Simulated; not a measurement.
# SrCaC4 (Ca on 50 % of the Sr sites, one arrangement): spectral function in the small cell's zone, part 3 of 4

Wanted: the spectral function A(k,E) of SrCaC4 (Ca on 50 % of the Sr sites, one arrangement) along the parent's path.

DFT, PBEsol, plane-wave PAW, default files, scalar-relativistic.

So far: Starting point; Relaxation; Unfolding onto the small cell.

The structure was built from a prototype and need not be the compound's stable phase.

## (3) Unfolding onto the small cell (continued)

Shapes are the site's partial DOS without matrix elements, which overweights lines from ligand s bands. Emission peaks, by row:

| line | energy (eV) | height (%) |
| --- | --- | --- |
| C K | -11.92 | 25.11 |
| C K | -3.471 | 32.23 |
| C K | -1.421 | 100 |
| C K | -0.5711 | 71.23 |
| C K, E along x | -3.421 | 9.574 |
| C K, E along x | -1.371 | 135.8 |
| C K, E along y | -11.92 | 37.95 |
| C K, E along y | -3.421 | 44.64 |
| C K, E along y | -1.471 | 84.94 |
| C K, E along y | -0.5211 | 90.66 |
| C K, E along z | -11.92 | 34.73 |
| C K, E along z | -3.471 | 43.01 |
| C K, E along z | -1.471 | 83.49 |
| C K, E along z | -0.5711 | 94.24 |

The spectra weight each projected shell by its atomic cross section (Dirac–Hartree–Slater) and angular factor, for unpolarised light with the analyser at 90° from the beam. Broadening, on top of any smearing of the DOS itself: a Gaussian of 0.2 eV and a Lorentzian of 0.2 eV plus 0 times the binding energy (full widths), Fermi edge at 20 K. Curves are cut 10 eV under the photon energy, above any shell that the free atom's threshold puts out of reach, or at the lower edge of the window: 11.2 eV at 21.2 eV, 21.5 eV at 100 eV, 21.5 eV at 150 eV, 21.5 eV at 1486.7 eV and 21.5 eV at 5414.7 eV. A star in tables and legends marks shells that hold the states left over by the projection (1.4 % of the filled ones), a stand-in for orbitals that the files don't project on. Dipole terms alone, which is rough above 3 keV; no background, satellites or final-state effects.

Share of each shell in the spectrum's area (%), by photon energy:

| shell | 21.2 eV | 100 eV | 150 eV | 1486.7 eV | 5414.7 eV |
| --- | --- | --- | --- | --- | --- |
| C 2s | 4.8 | 29.8 | 25.1 | 9.9 | 7.3 |
| C 2p | 92.2 | 28.4 | 14.9 | 0.5 | 0.1 |
| Ca 3p | 0.0 | 33.6 | 47.2 | 34.3 | 18.5 |
| Sr 4p | 0.0 | 6.4 | 11.3 | 54.0 | 72.1 |
| Ca 3d* | 1.6 | 1.3 | 0.8 | 0.0 | 0.0 |

States with weight above 0.08 nearest the zero at Γ of the zone, within the window kept, -4.1 to 4.9 eV (levels that the program groups as degenerate share a row):

| E (eV) | weight, total |
| --- | --- |
| -2.01 | 0.96 |
| -1.86 | 0.19 |
| -1.35 | 0.85 |
| -1.34 | 0.13 |
| -1.26 | 0.12 |
| -1.07 | 0.96 |
| -0.96 | 0.84 |
| -0.71 | 0.08 |
| -0.60 | 0.94 |
| -0.54 | 0.93 |

States with weight above 0.08 nearest the zero at C of the zone, within the window kept, -4.1 to 4.9 eV (levels that the program groups as degenerate share a row):

| E (eV) | weight, total |
| --- | --- |
| -1.79 | 0.83 |
| -1.74 | 0.90 |
| -1.52 | 0.72 |
| -1.38 | 0.12 |
| -1.28 | 0.32 |
| -0.92 | 0.10 |
| -0.67 | 0.25 |
| -0.52 | 0.73 |
| -0.47 | 0.65 |
| -0.17 | 0.31 |

States with weight above 0.08 nearest the zero at C2 of the zone, within the window kept, -4.1 to 4.9 eV (levels that the program groups as degenerate share a row):

| E (eV) | weight, total |
| --- | --- |
| -1.79 | 0.83 |
| -1.74 | 0.90 |
| -1.52 | 0.72 |
| -1.38 | 0.12 |
| -1.28 | 0.32 |
| -0.92 | 0.10 |
| -0.67 | 0.25 |
| -0.52 | 0.73 |
| -0.47 | 0.65 |
| -0.17 | 0.31 |

States with weight above 0.08 nearest the zero at Y2 of the zone, within the window kept, -4.1 to 4.9 eV (levels that the program groups as degenerate share a row):

| E (eV) | weight, total |
| --- | --- |
| -2.55 | 0.34 |
| -2.54 | 0.89 |
| -1.86 | 0.81 |
| -1.35 | 0.15 |
| -1.34 | 0.87 |
| -1.26 | 0.88 |
| -0.96 | 0.16 |
| -0.80 | 0.94 |
| -0.71 | 0.92 |
| 1.86 | 0.97 |

The largest force component on a free atom is 0.006 eV/Å, so the atoms are at rest for these settings too.

## (4) Before relaxation

The unrelaxed cell shows how much of the result comes from relaxation.

input.yaml

```yaml
crystal:
  lattice:
    - [6.8205777678, 0.0, 0.0]
    - [0.0, -8.6306722932, 0.0]
    - [2.2363278701, 4.3153361466, -7.1942815194]
  atoms:
    - { symbol: Sr, position: [0.5, 0.46665, 0.25] }
    - { symbol: Sr, position: [0.5, 0.96665, 0.25] }
    - { symbol: Ca, position: [0.0, 0.71665, 0.25] }
    - { symbol: Ca, position: [0.0, 0.21665, 0.25] }
    - { symbol: Ca, position: [0.5, 0.03335, 0.75] }
    - { symbol: Ca, position: [0.5, 0.53335, 0.75] }
    - { symbol: Sr, position: [0.0, 0.28335, 0.75] }
    - { symbol: Sr, position: [0.0, 0.78335, 0.75] }
    - { symbol: C, position: [0.278, 0.802, 0.439] }
    - { symbol: C, position: [0.278, 0.302, 0.439] }
    - { symbol: C, position: [0.778, 0.052, 0.439] }
    - { symbol: C, position: [0.778, 0.552, 0.439] }
    - { symbol: C, position: [0.722, 0.613, 0.061] }
    - { symbol: C, position: [0.722, 0.113, 0.061] }
    - { symbol: C, position: [0.222, 0.863, 0.061] }
    - { symbol: C, position: [0.222, 0.363, 0.061] }
    - { symbol: C, position: [0.722, 0.698, 0.561] }
    - { symbol: C, position: [0.722, 0.198, 0.561] }
    - { symbol: C, position: [0.222, 0.948, 0.561] }
    - { symbol: C, position: [0.222, 0.448, 0.561] }
    - { symbol: C, position: [0.278, 0.887, 0.939] }
    - { symbol: C, position: [0.278, 0.387, 0.939] }
    - { symbol: C, position: [0.778, 0.137, 0.939] }
    - { symbol: C, position: [0.778, 0.637, 0.939] }
kpoints:
  mp_grid: { grid: [6, 4, 4] }
scf:
  occupations: { method: fermi_dirac, width: 0.05 }
  n_extra_bands: 25
hamiltonian:
  xc: pbesol
  pseudopotentials: { kind: paw }
output:
  forces: true
  stress: true
  efg: { contact_densities: true }
  dos:
    projected:
      site_lists:
        Sr1: [0, 1, 6, 7]
        Ca3: [2, 3, 4, 5]
        C9: [8, 9, 12, 13, 18, 19, 22, 23]
        C11: [10, 11, 14, 15, 16, 17, 20, 21]
    de: 0.05
    e_range: [-30, 12]
    method: { smearing: { sigma: 0.1, scheme: gaussian } }
  eigenstates:
    kpoints:
      - [0.0, 0.0, 0.0]
      - [0.0, -0.143898, 0.071949]
      - [0.0, -0.287796, 0.143898]
      - [0.0, -0.431694, 0.215847]
      - [0.0, 0.424408, 0.287796]
      - [0.0, 0.28051, 0.359745]
      # [... 32 more points ...]
      - [0.0, -0.330253, -0.3348735]
      - [0.0, -0.1651265, -0.41743675]
    e_range: [-9.0, 4.0]
    unfold: { supercell_matrix: [[1, 1, 0], [2, -2, 0], [-1, 1, -1]] }
```

Command:

```bash
$ dft run input.yaml --threads 8 --pin off --max-ram 12288MiB --backend cpu --events-out ev --progress --plain --runs-dir out
```

Numbers of over 12 decimals in the logs are rounded to 6 here.

What it wrote:

```text
[...]
Crystal: 24 atoms, lattice volume = 423.500 Å³
Basis set: ecut = 420 eV, 8289 PW (Γ), exchange–correlation on 96×120×120 points (8 copies of the dense FFT grid, shifted against one another)
Bands: 97, of which v1, the nominal top of the filled ones, is band 72 counted from 1 (71 counted from 0)
Symmetry: 8 space group operations
[...]
k-points: 34 of 96
[...]
SCF iter   1: F=—  HF=-25083.630721 eV  |F-HF|=—  |Δ(HF+E_count)|=         —  Δρ=5.99e-3  dr2=1.84e-1  ethr=1.77e-3  ⟨swp⟩=9.8  Hψ=18268  notcnv=0  defer=207
[...]
SCF iter   7: F=-25083.600266 eV  HF=-25083.600266 eV  |F-HF|=2.19e-8  |Δ(HF+E_count)|=   3.66e-7  Δρ=2.23e-6  dr2=1.95e-8  ethr=6.94e-11  ⟨swp⟩=15.7  Hψ=21684  notcnv=0
SCF 1 converged in 7 iterations: F = -25083.600266 eV  dr2 = 1.95e-8
[...]
SCF converged after 7 iterations
Free energy (F): -25083.600266 eV
[...]
Internal energy: -25083.600266 eV  (E = F + TS)
E sigma→0 (E₀):  -25083.600266 eV
Fermi energy:    5.508109 eV
[...]
--- Forces (eV/Å), atoms counted from 1 ---
  atom   1  Sr     0.00000000     0.02312995    -0.00000000
  atom   2  Sr     0.00000000     0.02312995    -0.00000000
  atom   3  Ca    -0.00000000    -0.29552549    -0.00000000
  atom   4  Ca    -0.00000000    -0.29552549    -0.00000000
  atom   5  Ca    -0.00000000     0.29552549     0.00000000
  atom   6  Ca    -0.00000000     0.29552549     0.00000000
  atom   7  Sr     0.00000000    -0.02312995    -0.00000000
  atom   8  Sr     0.00000000    -0.02312995    -0.00000000
  atom   9  C      0.70164740     7.49613859     8.85408444
  atom  10  C      0.70164740     7.49613859     8.85408444
  atom  11  C      1.43119718     7.88613799     8.85847421
  atom  12  C      1.43119718     7.88613799     8.85847421
  atom  13  C     -0.70164740     7.49613859    -8.85408444
  atom  14  C     -0.70164740     7.49613859    -8.85408444
  atom  15  C     -1.43119718     7.88613799    -8.85847421
  atom  16  C     -1.43119718     7.88613799    -8.85847421
  atom  17  C     -1.43119718    -7.88613799    -8.85847421
  atom  18  C     -1.43119718    -7.88613799    -8.85847421
  atom  19  C     -0.70164740    -7.49613859    -8.85408444
  atom  20  C     -0.70164740    -7.49613859    -8.85408444
  atom  21  C      1.43119718    -7.88613799     8.85847421
  atom  22  C      1.43119718    -7.88613799     8.85847421
  atom  23  C      0.70164740    -7.49613859     8.85408444
  atom  24  C      0.70164740    -7.49613859     8.85408444
  max |Σ_I F_I| component: 7.99e-15 eV/Å
--- Stress (GPa, compression-positive) ---
       -1.712149       0.000000       2.516596
        0.000000      12.708378       0.000000
        2.516597       0.000000      22.674857
  P = ⅓ Tr σ = 11.2237 GPa (112.237 kbar)
[...]
atom   1  Sr V_zz =    +3.740605   η = 0.1826   by run symmetry: allowed
            electrostatic potential = -5506.794870 V   contact ρ = 400382.713365 e/Å³
  atom   2  Sr V_zz =    +3.740605   η = 0.1826   by run symmetry: allowed
            electrostatic potential = -5506.794870 V   contact ρ = 400382.713365 e/Å³
  atom   3  Ca V_zz =    +1.377627   η = 0.0231   by run symmetry: allowed
            electrostatic potential = -2211.999775 V   contact ρ = 41137.788784 e/Å³
  atom   4  Ca V_zz =    +1.377627   η = 0.0231   by run symmetry: allowed
            electrostatic potential = -2211.999775 V   contact ρ = 41137.788784 e/Å³
  atom   5  Ca V_zz =    +1.377627   η = 0.0231   by run symmetry: allowed
            electrostatic potential = -2211.999775 V   contact ρ = 41137.788784 e/Å³
  atom   6  Ca V_zz =    +1.377627   η = 0.0231   by run symmetry: allowed
            electrostatic potential = -2211.999775 V   contact ρ = 41137.788784 e/Å³
  atom   7  Sr V_zz =    +3.740605   η = 0.1826   by run symmetry: allowed
            electrostatic potential = -5506.794870 V   contact ρ = 400382.713365 e/Å³
  atom   8  Sr V_zz =    +3.740605   η = 0.1826   by run symmetry: allowed
            electrostatic potential = -5506.794870 V   contact ρ = 400382.713365 e/Å³
  atom   9  C  V_zz =    -7.025356   η = 0.0459   by run symmetry: allowed
            electrostatic potential = -415.089675 V   contact ρ = 863.846040 e/Å³
  atom  10  C  V_zz =    -7.025356   η = 0.0459   by run symmetry: allowed
            electrostatic potential = -415.089675 V   contact ρ = 863.846040 e/Å³
  atom  11  C  V_zz =    -6.868479   η = 0.0680   by run symmetry: allowed
            electrostatic potential = -414.970144 V   contact ρ = 863.813628 e/Å³
  atom  12  C  V_zz =    -6.868479   η = 0.0680   by run symmetry: allowed
            electrostatic potential = -414.970144 V   contact ρ = 863.813628 e/Å³
  atom  13  C  V_zz =    -7.025356   η = 0.0459   by run symmetry: allowed
            electrostatic potential = -415.089675 V   contact ρ = 863.846040 e/Å³
  atom  14  C  V_zz =    -7.025356   η = 0.0459   by run symmetry: allowed
            electrostatic potential = -415.089675 V   contact ρ = 863.846040 e/Å³
  atom  15  C  V_zz =    -6.868479   η = 0.0680   by run symmetry: allowed
            electrostatic potential = -414.970144 V   contact ρ = 863.813628 e/Å³
  atom  16  C  V_zz =    -6.868479   η = 0.0680   by run symmetry: allowed
            electrostatic potential = -414.970144 V   contact ρ = 863.813628 e/Å³
  atom  17  C  V_zz =    -6.868479   η = 0.0680   by run symmetry: allowed
            electrostatic potential = -414.970144 V   contact ρ = 863.813628 e/Å³
  atom  18  C  V_zz =    -6.868479   η = 0.0680   by run symmetry: allowed
            electrostatic potential = -414.970144 V   contact ρ = 863.813628 e/Å³
  atom  19  C  V_zz =    -7.025356   η = 0.0459   by run symmetry: allowed
            electrostatic potential = -415.089675 V   contact ρ = 863.846040 e/Å³
  atom  20  C  V_zz =    -7.025356   η = 0.0459   by run symmetry: allowed
            electrostatic potential = -415.089675 V   contact ρ = 863.846040 e/Å³
  atom  21  C  V_zz =    -6.868479   η = 0.0680   by run symmetry: allowed
            electrostatic potential = -414.970144 V   contact ρ = 863.813628 e/Å³
  atom  22  C  V_zz =    -6.868479   η = 0.0680   by run symmetry: allowed
            electrostatic potential = -414.970144 V   contact ρ = 863.813628 e/Å³
  atom  23  C  V_zz =    -7.025356   η = 0.0459   by run symmetry: allowed
            electrostatic potential = -415.089675 V   contact ρ = 863.846040 e/Å³
  atom  24  C  V_zz =    -7.025356   η = 0.0459   by run symmetry: allowed
            electrostatic potential = -415.089675 V   contact ρ = 863.846040 e/Å³
--- Band table (eV; the first three rows and the last of 34) ---
  k-point 0: bands = [... 68 lower, 3.8880, 3.9511, 3.9511, 4.1131, 6.6185, 7.8955, 8.5332, 8.6029, ... 21 higher]
  k-point 1: bands = [... 68 lower, 3.9252, 4.0349, 4.1115, 4.1475, 6.9497, 7.9878, 8.6443, 8.6906, ... 21 higher]
  k-point 2: bands = [... 68 lower, 3.9527, 3.9527, 4.1064, 4.2579, 7.8487, 7.8487, 8.2897, 8.2897, ... 21 higher]
  k-point 33: bands = [... 68 lower, 3.9291, 4.0026, 4.0316, 4.0316, 7.6994, 7.7056, 8.3458, 8.3458, ... 21 higher]
```

Wall time 22 s (8 threads of Intel Xeon at 2.60GHz (Ice Lake), shared host); peak memory 2.7 GiB.

Numbers from this step:

```
free energy                                    : -25083.6003 eV
Fermi energy                                   : 5.508 eV
pressure                                       : 11.22 GPa
gap on the k-mesh                              : 2.361 eV
share of occupied states in no projected shell : 0.0133 of the occupied states in the window
```

A(k,E), total over k along the path and E. Zero: valence-band maximum.

Ten even steps from '0' (0.02 eV⁻¹) to '9' (3.89 eV⁻¹), each cell a mean:
```
567864100000346665100014431134
344211200000144332221142235555
320000120000122333335510000111
000000002001200000011000000000
000000000222000000000000000000
000000000000000000000000000000
000000000000000000000000000000
000000000000000000000000000000
222222111111111111111111111111
333344555545543333455555555666
775422222333236765322211112345
877776556777788888766655579999
665568887666666667676689975322
113555677656531112479986643222
112333222332231112321112244555
221000000000002221000000000000
000000000000000000000000000000
000000000000000000000000000000
000000000000000000000000000000
000000000000000000000000000000
000000000000000000000000000000
000000000000000000000000000000
```
Columns: k along the path (Å⁻¹) from 0 to 4.81 (not evenly spaced); rows upwards: E (eV) from -7.45 to 4.95.

Peaks of A(k,E) at the labelled points: for each region the eleven nearest the zero at most, each over 6 % of that point's highest, and the highest may be left out; weight and spread sum the levels within three half widths or 0.3 eV, so near peaks share levels. Peaks of the spectral function, the first 40 of 42 rows:

| point | weight on | E (eV) | A (1/eV) | weight near the peak | rms spread of levels (eV) |
| --- | --- | --- | --- | --- | --- |
| Γ | total | -3.73 | 1.658 | 0.981 | 0 |
| Γ | total | -1.97 | 3.832 | 3.131 | 0.2 |
| Γ | total | -1.61 | 3.25 | 4.957 | 0.346 |
| Γ | total | -1.19 | 3.726 | 3.988 | 0.259 |
| Γ | total | -0.15 | 1.833 | 1.01 | 0.075 |
| Γ | total | 3.65 | 1.797 | 0.978 | 0 |
| Γ | total | 4.29 | 2.036 | 2.886 | 0.27 |
| Γ | total | 4.83 | 3.131 | 2.886 | 0.27 |
| C | total | -2.49 | 3.715 | 4.899 | 0.379 |
| C | total | -1.91 | 4.159 | 3.665 | 0.258 |
| C | total | -0.31 | 2.543 | 1.994 | 0.151 |
| C | total | 3.63 | 1.591 | 0.98 | 0 |
| C | total | 4.59 | 0.282 | 0.227 | 0.206 |
| C_2 | total | -2.49 | 3.715 | 4.899 | 0.379 |
| C_2 | total | -1.91 | 4.159 | 3.665 | 0.258 |
| C_2 | total | -0.31 | 2.543 | 1.994 | 0.151 |
| C_2 | total | 3.63 | 1.591 | 0.98 | 0 |
| C_2 | total | 4.59 | 0.282 | 0.227 | 0.206 |
| Y_2 | total | -3.11 | 1.938 | 0.983 | 0 |
| Y_2 | total | -2.43 | 3.586 | 2.971 | 0.243 |
| Y_2 | total | -1.91 | 2.813 | 4.869 | 0.403 |
| Y_2 | total | -1.55 | 3.631 | 3.043 | 0.206 |
| Y_2 | total | -0.67 | 2.395 | 2.037 | 0.175 |
| Y_2 | total | -0.45 | 2.29 | 1.998 | 0.157 |
| Y_2 | total | 2.37 | 1.603 | 0.986 | 0 |
| M_2 | total | -2.49 | 4.992 | 3.94 | 0.111 |
| M_2 | total | -1.65 | 3.598 | 2.013 | 0.033 |
| M_2 | total | -0.39 | 2.908 | 1.988 | 0.076 |
| M_2 | total | 3.59 | 3.152 | 2.008 | 0.069 |
| D | total | -2.81 | 3.455 | 1.998 | 0.058 |
| D | total | -2.07 | 4.449 | 3.993 | 0.168 |
| D | total | -0.29 | 3.26 | 2.001 | 0.025 |
| D | total | 4.59 | 3.092 | 1.991 | 0.078 |
| D_2 | total | -2.81 | 3.455 | 1.998 | 0.058 |
| D_2 | total | -2.07 | 4.449 | 3.993 | 0.168 |
| D_2 | total | -0.29 | 3.26 | 2.001 | 0.025 |
| D_2 | total | 4.59 | 3.092 | 1.991 | 0.078 |
| A | total | -3.15 | 3.238 | 1.979 | 0.052 |
| A | total | -1.61 | 4.082 | 3.987 | 0.183 |
| A | total | -1.29 | 4.117 | 3.987 | 0.183 |

Edge weights, by row:

| state (among the solved points) | E (eV) | k1 | k2 | k3 | weight |
| --- | --- | --- | --- | --- | --- |
| valence top | 0.007 | 0.1762 | 0.8238 | 0 | 0.923 |
| valence top | 0.007 | 0.6762 | 0.3238 | 0 | 0.077 |
| conduction bottom | 2.361 | 0.5 | 0.5 | 0 | 0.986 |
| conduction bottom | 2.361 | 0 | 0 | 0 | 0.014 |

(Continued in part 4 of 4.)

[Logs are printed without paths, hosts, clocks, repeated set-up lines and the standing remarks that a program may print on its own settings, such as how far it seeks lower states.]

[Hosts, paths, dates, database ids (printed as entryN), source tags and the programs' standing remarks are cut or masked in the printed files.]

[Maps of the electrostatic potential energy from the program leave out the sawtooth potential of an applied field or a dipole correction, so their vacuum need not be flat; work functions include it.]
